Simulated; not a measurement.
# Cl on Ru(0001): change of the work function, part 2 of 4

Aim: the work function of Ru(0001) at several coverages of Cl (fcc site), and the dipole that each adsorbate carries.

Plane-wave DFT, PBE, built-in PAW.

So far, work function, upper face (eV): step 2 (the clean slab) 5.05.

## (3) Adsorbate added, k-mesh 4×4×1, coverage 0.111 ML

System of this step: Cl/Ru(0001). The cell holds 37 atoms: 36 Ru and 1 Cl. Its edges and angles: a = 8.100 Å, b = 8.100 Å, c = 26.405 Å, α = 90.0°, β = 90.0°, γ = 60.0°. Vacuum lies along c.

The clean slab as it ended is repeated in the plane and the adsorbate is set on one face; the cell's size fixes the coverage, and the k-mesh shrinks with it to keep the sampling density about even. Adsorbate and upper layers relax, since the dipole depends on the height.

input.yaml

```yaml
crystal:
  lattice:
    - [8.1, 0.0, 0.0]
    - [4.05, 7.0148057706, 0.0]
    - [0.0, 0.0, 26.404907847]
  atoms:
    - { symbol: Ru, position: [0.2222222222, 0.2222222222, 0.3408457266] }
    - { symbol: Ru, position: [0.0, 0.0, 0.4218306712] }
    - { symbol: Ru, position: [0.2222222222, 0.2222222222, 0.5035499017] }
    - { symbol: Ru, position: [0.0, 0.0, 0.5825169829] }
    - { symbol: Ru, position: [0.2222222222, 0.5555555556, 0.3408457266] }
    - { symbol: Ru, position: [0.0, 0.3333333333, 0.4218306712] }
    - { symbol: Ru, position: [0.2222222222, 0.5555555556, 0.5035499017] }
    - { symbol: Ru, position: [0.0, 0.3333333333, 0.5825169829] }
    - { symbol: Ru, position: [0.2222222222, 0.8888888889, 0.3408457266] }
    - { symbol: Ru, position: [0.0, 0.6666666667, 0.4218306712] }
    - { symbol: Ru, position: [0.2222222222, 0.8888888889, 0.5035499017] }
    - { symbol: Ru, position: [0.0, 0.6666666667, 0.5825169829] }
    - { symbol: Ru, position: [0.5555555556, 0.2222222222, 0.3408457266] }
    - { symbol: Ru, position: [0.3333333333, 0.0, 0.4218306712] }
    - { symbol: Ru, position: [0.5555555556, 0.2222222222, 0.5035499017] }
    - { symbol: Ru, position: [0.3333333333, 0.0, 0.5825169829] }
    - { symbol: Ru, position: [0.5555555556, 0.5555555556, 0.3408457266] }
    - { symbol: Ru, position: [0.3333333333, 0.3333333333, 0.4218306712] }
    - { symbol: Ru, position: [0.5555555556, 0.5555555556, 0.5035499017] }
    - { symbol: Ru, position: [0.3333333333, 0.3333333333, 0.5825169829] }
    - { symbol: Ru, position: [0.5555555556, 0.8888888889, 0.3408457266] }
    - { symbol: Ru, position: [0.3333333333, 0.6666666667, 0.4218306712] }
    - { symbol: Ru, position: [0.5555555556, 0.8888888889, 0.5035499017] }
    - { symbol: Ru, position: [0.3333333333, 0.6666666667, 0.5825169829] }
    - { symbol: Ru, position: [0.8888888889, 0.2222222222, 0.3408457266] }
    - { symbol: Ru, position: [0.6666666667, 0.0, 0.4218306712] }
    - { symbol: Ru, position: [0.8888888889, 0.2222222222, 0.5035499017] }
    - { symbol: Ru, position: [0.6666666667, 0.0, 0.5825169829] }
    - { symbol: Ru, position: [0.8888888889, 0.5555555556, 0.3408457266] }
    - { symbol: Ru, position: [0.6666666667, 0.3333333333, 0.4218306712] }
    - { symbol: Ru, position: [0.8888888889, 0.5555555556, 0.5035499017] }
    - { symbol: Ru, position: [0.6666666667, 0.3333333333, 0.5825169829] }
    - { symbol: Ru, position: [0.8888888889, 0.8888888889, 0.3408457266] }
    - { symbol: Ru, position: [0.6666666667, 0.6666666667, 0.4218306712] }
    - { symbol: Ru, position: [0.8888888889, 0.8888888889, 0.5035499017] }
    - { symbol: Ru, position: [0.6666666667, 0.6666666667, 0.5825169829] }
    - { symbol: Cl, position: [0.1111111111, 0.1111111111, 0.6591542734] }
kpoints:
  mp_grid: { grid: [4, 4, 1] }
hamiltonian:
  xc: pbe
scf:
  occupations: { method: fermi_dirac, width: 0.1 }
  convergence: { dr2_threshold: 1.0e-08 }
efield:
  axis: 3
  dipole_correction: true
  ramp_position: 0.97
  ramp_width: 0.06
relax:
  f_tol: 0.02
  max_steps: 60
  constraints:
    - { sites: [0, 1, 4, 5, 8, 9, 12, 13, 16, 17, 20, 21, 24, 25, 28, 29, 32, 33] }
output:
  write_potential: true
  write_density: true
  volumetric_format: npy
```

Run with:

```
dft run input.yaml --threads 4 --pin off --max-ram 16384MiB --backend cpu --events-out ev --progress --plain --runs-dir out
```

Numbers of over 12 decimals in the logs are rounded to 6 here.

The program printed:

```text
[...]
Crystal: 37 atoms, lattice volume = 1500.325 Å³
Basis set: ecut = 420 eV, 29315 PW (Γ), exchange–correlation on 120×120×360 points (8 copies of the dense FFT grid, shifted against one another)
Bands: 350, of which v1, the nominal top of the filled ones, is band 292 counted from 1 (291 counted from 0)
Symmetry: 6 space group operations
[...]
k-points: 4 of 16 (time reversal used)
[...]
SCF iter   1: F=—  HF=-212696.405461 eV  |F-HF|=—  |Δ(HF+E_count)|=         —  Δρ=8.88e-3  dr2=6.26e0  ethr=1.77e-3  p=0.064 e·Å  D=7.71e-3 V/Å  ΔV_dip=-0.20 eV  dr2_dipole=1.40e-1  V_vac-E_F(+/−)=4.52/4.73 eV  ⟨swp⟩=7.5  Hψ=5640  notcnv=0  defer=3
[...]
SCF iter  10: F=-212696.274917 eV  HF=-212696.274917 eV  |F-HF|=5.74e-8  |Δ(HF+E_count)|=   7.45e-8  Δρ=6.21e-7  dr2=9.16e-9  ethr=1.72e-12  p=0.021 e·Å  D=2.52e-3 V/Å  ΔV_dip=-0.07 eV  dr2_dipole=1.85e-9  V_vac-E_F(+/−)=4.99/5.06 eV  ⟨swp⟩=7.5  Hψ=11149  notcnv=0
SCF 1 converged in 10 iterations: F = -212696.274917 eV  dr2 = 9.16e-9
[...]
relax step   1: F+E_penalty+E_count = -212696.27491716 eV  Δ(F+E_penalty+E_count) = +0.000e0 eV  max|allowed force component| = 5.541e-1 eV/Å  Δτ_max = 0.0000 Å  (10 SCF iters, accepted)
[...]
SCF iter   9: F=-212696.326122 eV  HF=-212696.326122 eV  |F-HF|=2.86e-8  |Δ(HF+E_count)|=   6.95e-8  Δρ=3.71e-7  dr2=2.38e-9  ethr=1.72e-12  p=0.033 e·Å  D=4.04e-3 V/Å  ΔV_dip=-0.11 eV  dr2_dipole=4.26e-11  V_vac-E_F(+/−)=4.96/5.06 eV  ⟨swp⟩=10.0  Hψ=9659  notcnv=0
SCF 2 converged in 9 iterations: F = -212696.326122 eV  dr2 = 2.38e-9
relax step   2: F+E_penalty+E_count = -212696.32612206 eV  Δ(F+E_penalty+E_count) = -5.120e-2 eV  max|allowed force component| = 1.902e-1 eV/Å  Δτ_max = 0.0610 Å  (9 SCF iters, accepted)
SCF iter   1: F=—  HF=-212696.331711 eV  |F-HF|=—  |Δ(HF+E_count)|=         —  Δρ=5.48e-4  dr2=1.14e-2  ethr=8.53e-6  p=0.033 e·Å  D=4.04e-3 V/Å  ΔV_dip=-0.11 eV  dr2_dipole=6.41e-4  V_vac-E_F(+/−)=4.96/5.06 eV  ⟨swp⟩=3.0  Hψ=2629  notcnv=0  defer=3
[...]
SCF iter   8: F=-212696.332097 eV  HF=-212696.332096 eV  |F-HF|=3.89e-8  |Δ(HF+E_count)|=   8.00e-8  Δρ=5.30e-7  dr2=7.89e-9  ethr=1.72e-12  p=0.042 e·Å  D=5.06e-3 V/Å  ΔV_dip=-0.13 eV  dr2_dipole=1.13e-10  V_vac-E_F(+/−)=4.93/5.07 eV  ⟨swp⟩=10.5  Hψ=10313  notcnv=0
SCF 3 converged in 8 iterations: F = -212696.332097 eV  dr2 = 7.89e-9
relax step   3: F+E_penalty+E_count = -212696.33209652 eV  Δ(F+E_penalty+E_count) = -5.974e-3 eV  max|allowed force component| = 3.214e-2 eV/Å  Δτ_max = 0.0190 Å  (8 SCF iters, accepted)
SCF iter   1: F=—  HF=-212696.330757 eV  |F-HF|=—  |Δ(HF+E_count)|=         —  Δρ=1.66e-4  dr2=2.06e-3  ethr=1.19e-6  p=0.042 e·Å  D=5.06e-3 V/Å  ΔV_dip=-0.13 eV  dr2_dipole=5.12e-4  V_vac-E_F(+/−)=4.93/5.07 eV  ⟨swp⟩=2.0  Hψ=2266  notcnv=0  defer=3
[...]
SCF iter   6: F=-212696.332258 eV  HF=-212696.332258 eV  |F-HF|=6.73e-8  |Δ(HF+E_count)|=   3.22e-7  Δρ=5.01e-7  dr2=3.15e-9  ethr=1.72e-12  p=0.042 e·Å  D=5.12e-3 V/Å  ΔV_dip=-0.14 eV  dr2_dipole=1.36e-11  V_vac-E_F(+/−)=4.93/5.07 eV  ⟨swp⟩=10.2  Hψ=10210  notcnv=0
SCF 4 converged in 6 iterations: F = -212696.332258 eV  dr2 = 3.15e-9
relax step   4: F+E_penalty+E_count = -212696.33225809 eV  Δ(F+E_penalty+E_count) = -1.616e-4 eV  max|allowed force component| = 3.738e-3 eV/Å  Δτ_max = 0.0030 Å  (6 SCF iters, accepted)
NSCF: frozen V_eff on 4 k-points
[...]
WARN: The output density's exchange-correlation potential varies sharply where the density is thin. Do not read a vacuum level from v_tot or v_xc, or from such a field of the output density. On a cell that repeats whose density bears no net charge and no dipole along the vacuum's axis use v_es (v_loc + v_h of the components); under efield.dipole_correction with no amplitude use v_es + v_field, which holds any externa [...]
SCF converged after 6 iterations
Free energy (F): -212696.332258 eV
[...]
Internal energy: -212694.933486 eV  (E = F + TS)
E sigma→0 (E₀):  -212695.632872 eV
Entropy (-TS):   -1.398772 eV (-37.805 meV/atom)
Fermi energy:    4.497521 eV
Dipole field:    D = 0.005118 V/Å  (p = 0.042432 e·Å, saw-weighted, corrected)
Work function:   Φ+ = 4.9312 eV   Φ− = 5.0663 eV
[...]
--- Forces (eV/Å), atoms counted from 1 ---
  atom   1  Ru    -0.01328782    -0.00767173     0.46038460
  atom   2  Ru    -0.04885836    -0.02820839    -0.40965799
  atom   3  Ru     0.00153349     0.00088536     0.00156414
  atom   4  Ru    -0.00174560    -0.00100782     0.00201478
  atom   5  Ru    -0.04500432     0.02598326     0.48105706
  atom   6  Ru    -0.00000000     0.05641678    -0.40965799
  atom   7  Ru     0.00036291    -0.00020952     0.00268815
  atom   8  Ru    -0.00000000     0.00201564     0.00201478
  atom   9  Ru     0.00000000     0.01534345     0.46038460
  atom  10  Ru     0.01037858    -0.00599208    -0.53903662
  atom  11  Ru     0.00000000    -0.00177072     0.00156414
  atom  12  Ru     0.00060265    -0.00034794     0.00373846
  atom  13  Ru     0.00000000    -0.05196651     0.48105706
  atom  14  Ru     0.04885836    -0.02820839    -0.40965799
  atom  15  Ru     0.00000000     0.00041905     0.00268815
  atom  16  Ru     0.00174560    -0.00100782     0.00201478
  atom  17  Ru     0.04500432     0.02598326     0.48105706
  atom  18  Ru    -0.01770840    -0.01022395    -0.46573681
  atom  19  Ru    -0.00036291    -0.00020952     0.00268815
  atom  20  Ru    -0.00005772    -0.00003333    -0.00122689
  atom  21  Ru     0.00725711    -0.00418990     0.46708305
  atom  22  Ru    -0.00000000     0.02044790    -0.46573681
  atom  23  Ru     0.00053345    -0.00030798    -0.00300748
  atom  24  Ru     0.00000000     0.00006665    -0.00122689
  atom  25  Ru     0.01328782    -0.00767173     0.46038460
  atom  26  Ru    -0.00000000     0.01198415    -0.53903662
  atom  27  Ru    -0.00153349     0.00088536     0.00156414
  atom  28  Ru    -0.00000000     0.00069588     0.00373846
  atom  29  Ru     0.00000000     0.00837979     0.46708305
  atom  30  Ru     0.01770840    -0.01022395    -0.46573681
  atom  31  Ru     0.00000000     0.00061597    -0.00300748
  atom  32  Ru     0.00005772    -0.00003333    -0.00122689
  atom  33  Ru    -0.00725711    -0.00418990     0.46708305
  atom  34  Ru    -0.01037858    -0.00599208    -0.53903662
  atom  35  Ru    -0.00053345    -0.00030798    -0.00300748
  atom  36  Ru    -0.00060265    -0.00034794     0.00373846
  atom  37  Cl     0.00000000    -0.00000000     0.00045148
  max |Σ_I F_I| component: 4.48e-5 eV/Å
--- Band table (eV) ---
  k-point 0: bands = [... 288 lower, 4.7700, 4.7700, 4.7883, 4.8096, 4.8096, 4.8176, 4.8480, 4.8715, ... 54 higher]
  k-point 1: bands = [... 288 lower, 4.4371, 4.4395, 4.5049, 4.5217, 4.5869, 4.5936, 4.6419, 4.6625, ... 54 higher]
  k-point 2: bands = [... 288 lower, 4.2293, 4.2827, 4.3742, 4.4880, 4.5045, 4.5895, 4.6505, 4.7061, ... 54 higher]
  k-point 3: bands = [... 288 lower, 4.2352, 4.3269, 4.3341, 4.3511, 4.4886, 4.5302, 4.5501, 4.6077, ... 54 higher]
--- Relaxed structure (4 steps of the walk, 4 accepted, 0 SCFs on fresh bases) ---
  F+E_penalty+E_count = -212696.33225809 eV   max|allowed force component| = 3.738e-3 eV/Å
  atoms:
    - { symbol: Ru, position: [0.222222, 0.222222, 0.3408457266] }
    - { symbol: Ru, position: [1.1111101403313755e-11, 1.1111101403313757e-11, 0.4218306712] }
    - { symbol: Ru, position: [0.222321, 0.222321, 0.503305] }
    - { symbol: Ru, position: [-0.000726246, -0.000726246, 0.583103] }
    - { symbol: Ru, position: [0.222222, 0.555556, 0.3408457266] }
    - { symbol: Ru, position: [1.1111112030448567e-11, 0.333333, 0.4218306712] }
    - { symbol: Ru, position: [0.221803, 0.555765, 0.503442] }
    - { symbol: Ru, position: [-0.000726246, 0.334786, 0.583103] }
    - { symbol: Ru, position: [0.222222, 0.888889, 0.3408457266] }
    - { symbol: Ru, position: [-2.2222224060897133e-11, 0.666667, 0.4218306712] }
    - { symbol: Ru, position: [0.222321, 0.888690, 0.503305] }
    - { symbol: Ru, position: [0.000441678, 0.666446, 0.582191] }
    - { symbol: Ru, position: [0.555556, 0.222222, 0.3408457266] }
    - { symbol: Ru, position: [0.333333, 1.1111101403313757e-11, 0.4218306712] }
    - { symbol: Ru, position: [0.555765, 0.221803, 0.503442] }
    - { symbol: Ru, position: [0.334786, -0.000726246, 0.583103] }
    - { symbol: Ru, position: [0.555556, 0.555556, 0.3408457266] }
    - { symbol: Ru, position: [0.333333, 0.333333, 0.4218306712] }
    - { symbol: Ru, position: [0.555765, 0.555765, 0.503442] }
    - { symbol: Ru, position: [0.335588, 0.335588, 0.582153] }
    - { symbol: Ru, position: [0.555556, 0.888889, 0.3408457266] }
    - { symbol: Ru, position: [0.333333, 0.666667, 0.4218306712] }
    - { symbol: Ru, position: [0.556032, 0.888651, 0.503722] }
    - { symbol: Ru, position: [0.335588, 0.662158, 0.582153] }
    - { symbol: Ru, position: [0.888889, 0.222222, 0.3408457266] }
    - { symbol: Ru, position: [0.666667, -2.2222234688031943e-11, 0.4218306712] }
    - { symbol: Ru, position: [0.888690, 0.222321, 0.503305] }
    - { symbol: Ru, position: [0.666446, 0.000441678, 0.582191] }
    - { symbol: Ru, position: [0.888889, 0.555556, 0.3408457266] }
    - { symbol: Ru, position: [0.666667, 0.333333, 0.4218306712] }
    - { symbol: Ru, position: [0.888651, 0.556032, 0.503722] }
    - { symbol: Ru, position: [0.662158, 0.335588, 0.582153] }
    - { symbol: Ru, position: [0.888889, 0.888889, 0.3408457266] }
    - { symbol: Ru, position: [0.666667, 0.666667, 0.4218306712] }
    - { symbol: Ru, position: [0.888651, 0.888651, 0.503722] }
    - { symbol: Ru, position: [0.666446, 0.666446, 0.582191] }
    - { symbol: Cl, position: [0.111111, 0.111111, 0.656046] }
```

The job ended after 8.3 min (4 threads of Arm Neoverse V1, shared host; peak memory 8.8 GiB).

This run has no spin polarisation although its electron count is odd.

Step by step:

```tsv
step	energy less that of the first step (eV)	largest force component (eV/Å)
1	0.0000	0.5541
2	-0.0512	0.1902
3	-0.0572	0.0321
4	-0.0573	0.0037
```

Forces are held to the 6 operations that the run works with; a distortion that breaks them can't arise in this run.

The atoms that moved most (Å):

```tsv
atom	dx	dy	dz	length
Cl37	0.000	0.000	-0.082	0.082
Ru24	0.000	-0.032	-0.010	0.033
Ru32	-0.027	0.016	-0.010	0.033
Ru20	0.027	0.016	-0.010	0.033
Ru4	-0.009	-0.005	0.015	0.019
Ru16	0.009	-0.005	0.015	0.019
Ru8	0.000	0.010	0.015	0.019
Ru36	-0.003	-0.002	-0.009	0.009
```

Final coordinates:

```cif
data_structure
_symmetry_space_group_name_H-M 'P 1'
_symmetry_Int_Tables_number 1
_cell_length_a 8.1000
_cell_length_b 8.1000
_cell_length_c 26.4049
_cell_angle_alpha 90.000
_cell_angle_beta 90.000
_cell_angle_gamma 60.000
_cell_volume 1500.32
loop_
_atom_site_label
_atom_site_type_symbol
_atom_site_fract_x
_atom_site_fract_y
_atom_site_fract_z
_atom_site_occupancy
Ru1 Ru 0.22222 0.22222 0.34085 1
Ru2 Ru 0.00000 0.00000 0.42183 1
Ru3 Ru 0.22232 0.22232 0.50330 1
Ru4 Ru 0.99927 0.99927 0.58310 1
Ru5 Ru 0.22222 0.55556 0.34085 1
Ru6 Ru 0.00000 0.33333 0.42183 1
Ru7 Ru 0.22180 0.55577 0.50344 1
Ru8 Ru 0.99927 0.33479 0.58310 1
Ru9 Ru 0.22222 0.88889 0.34085 1
Ru10 Ru 0.00000 0.66667 0.42183 1
Ru11 Ru 0.22232 0.88869 0.50330 1
Ru12 Ru 0.00044 0.66645 0.58219 1
Ru13 Ru 0.55556 0.22222 0.34085 1
Ru14 Ru 0.33333 0.00000 0.42183 1
Ru15 Ru 0.55577 0.22180 0.50344 1
Ru16 Ru 0.33479 0.99927 0.58310 1
Ru17 Ru 0.55556 0.55556 0.34085 1
Ru18 Ru 0.33333 0.33333 0.42183 1
Ru19 Ru 0.55577 0.55577 0.50344 1
Ru20 Ru 0.33559 0.33559 0.58215 1
Ru21 Ru 0.55556 0.88889 0.34085 1
Ru22 Ru 0.33333 0.66667 0.42183 1
Ru23 Ru 0.55603 0.88865 0.50372 1
Ru24 Ru 0.33559 0.66216 0.58215 1
Ru25 Ru 0.88889 0.22222 0.34085 1
Ru26 Ru 0.66667 0.00000 0.42183 1
Ru27 Ru 0.88869 0.22232 0.50330 1
Ru28 Ru 0.66645 0.00044 0.58219 1
Ru29 Ru 0.88889 0.55556 0.34085 1
Ru30 Ru 0.66667 0.33333 0.42183 1
Ru31 Ru 0.88865 0.55603 0.50372 1
Ru32 Ru 0.66216 0.33559 0.58215 1
Ru33 Ru 0.88889 0.88889 0.34085 1
Ru34 Ru 0.66667 0.66667 0.42183 1
Ru35 Ru 0.88865 0.88865 0.50372 1
Ru36 Ru 0.66645 0.66645 0.58219 1
Cl37 Cl 0.11111 0.11111 0.65605 1
```

Numbers from this step:

| Quantity | Value |
| --- | --- |
| energy at zero smearing | -212695.6329 eV |
| work function, upper face | 4.931 eV |
| work function, lower face | 5.066 eV |
| dipole along the normal | 0.04243 e·Å |
| step between the vacuum levels | -0.1351 eV |

Running mean over 2.138 Å of the planar mean; the ramp of the sawtooth is left out. The electron's electrostatic potential energy less the Fermi level by z:

z (Å), electron's electrostatic potential energy less the Fermi level (eV) and a bar from the least value:
```
        4        5.1 ##############################
        5        5.1 ##############################
        6        5.0 ##############################
        7        3.9 ############################
        8       -6.3 #############
        9      -14.2 ##
       10      -14.7 #
       11      -14.8 #
       12      -14.7 #
       13      -14.9 #
       14      -15.4 
       15      -14.9 #
       16      -11.8 #####
       17        0.7 ########################
       18        3.7 ############################
       19        4.8 ##############################
       20        4.9 ##############################
       21        4.9 ##############################
       22        4.9 ##############################
       23        4.9 ##############################
```

The relaxation took 4 steps and lowered the energy by 0.057 eV; the largest force on the free atoms ends at 0.0037 eV/Å.

The covered face has 4.93 eV, -0.11 eV against the clean one; the bare back face has moved by -0.01 eV, a measure of how thin the slab is.

[end of part 2 of 4]

[Logs are printed without paths, hosts, clocks, repeated set-up lines and the standing remarks that a program may print on its own settings, such as how far it seeks lower states.]

[Hosts, paths, dates, database ids (printed as entryN), source tags and the programs' standing remarks are cut or masked in the printed files.]

[Maps of the electrostatic potential energy from the program leave out the sawtooth potential of an applied field or a dipole correction, so their vacuum need not be flat; planar profiles and work functions include it.]
